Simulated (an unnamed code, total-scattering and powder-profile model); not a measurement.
# Cell from a noisy scan: SiH2Rh

Simulated profile: kinematic lines, pseudo-Voigt shape with a Gaussian part from the instrument and a Lorentzian part 0.9λ/(D cos θ) + 4ε tan θ from the sample; no absorption or asymmetry.

Set-up: Cu Kα1+Kα2 X-rays, λ = 1.5406 Å (Kα1); 5° to 70° in steps of 0.02°; instrument width H² = U tan²θ + V tan θ + W with U = 0.0141, V = -0.00105, W = 0.00896 deg²; strongest peak 3000 counts, Poisson noise, background 1 % of it at low angle. The phase is pure SiH2Rh. A made-up structure: cell and coordinates come from a PBE relaxation of a made-up starting structure. Peaks picked from the smoothed scan:

| 2θ (°) | height | FWHM (°) |
| --- | --- | --- |
| 13.338 | 29.0 | 0.156 |
| 23.716 | 40.7 | 0.180 |
| 24.683 | 3.3 | 0.171 |
| 26.851 | 100.0 | 0.184 |
| 29.701 | 59.1 | 0.187 |
| 32.017 | 52.2 | 0.212 |
| 32.291 | 36.3 | 0.116 |
| 35.068 | 16.3 | 0.199 |
| 40.455 | 57.0 | 0.235 |
| 41.056 | 17.9 | 0.129 |
| 42.479 | 17.6 | 0.234 |
| 42.832 | 9.1 | 0.115 |
| 44.439 | 27.7 | 0.243 |
| 46.104 | 43.8 | 0.247 |
| 47.512 | 18.5 | 0.244 |
| 48.505 | 2.9 | 0.235 |
| 50.587 | 7.3 | 0.253 |
| 52.169 | 21.7 | 0.240 |
| 52.902 | 25.0 | 0.277 |
| 53.446 | 12.4 | 0.217 |
| 55.581 | 7.1 | 0.286 |
| 57.273 | 3.1 | 0.284 |
| 58.599 | 5.3 | 0.313 |
| 61.270 | 6.5 | 0.301 |
| 62.701 | 6.8 | 0.298 |
| 63.837 | 8.4 | 0.296 |
| 65.762 | 4.6 | 0.328 |
| 66.909 | 3.1 | 0.177 |
| 67.551 | 6.2 | 0.328 |

Picked widths are read at half the prominence, so those of peaks with close neighbours or at the end of the range are artefacts. Each line has a Kα2 partner, which isn't picked apart here.

**Task.** Index the well-separated peaks and refine the cell.

On monoclinic axes (1/d² = h²a*² + k²b*² + l²c*² + 2hl a*c* cos β*) the peaks free of neighbours at other d are 13.338° = 001, 23.716° = 100, 24.683° = 1 0 -1, 26.851° = 002, 29.701° = 101, 35.068° = 011, 44.439° = 111, 46.104° = 1 1 -2, 47.512° = 2 0 -1, 48.505° = 200, 50.587° = 2 0 -2, 57.273° = 2 0 -3, 58.599° = 2 1 -1, 61.270° = 2 1 -2, 62.701° = 113, 63.837° = 211, 66.909° = 2 0 -4, 67.551° = 020. Least squares on the picked positions gives a = 3.8359 Å, b = 2.7711 Å, c = 6.7906 Å, β = 102.15°, r.m.s. 0.0097° in 2θ. The other picked peaks are weak, overlap or lie at the end of the range, and are left out of the fit. Where Kα1 and Kα2 aren't resolved the maximum lies above the Kα1 position, which biases the cell low.

The simulation used a = 3.8368 Å, b = 2.7712 Å, c = 6.7920 Å, β = 102.14° in P2/m, with crystallites of 100 nm and microstrain 0.0002; 37 lines above 0.2 % of the strongest lie in the range and 29 maxima were picked. The fitted edges miss the true ones by up to 0.0014 Å.

In the true structure no condition holds for general hkl: the lattice is primitive. The space group sets no further condition on zones or rows. Absences alone leave P2, Pm and P2/m; intensities must choose among them.

Cost of the run (unnamed code, cell relaxation, PBE, SiH2Rh, 8 atoms, k-mesh 6×9×6, cutoff 420 eV): 75 s of wall time on 4 threads of AMD EPYC 7R13 (Zen 3), shared host.

[A formula made up here can match a known compound.]
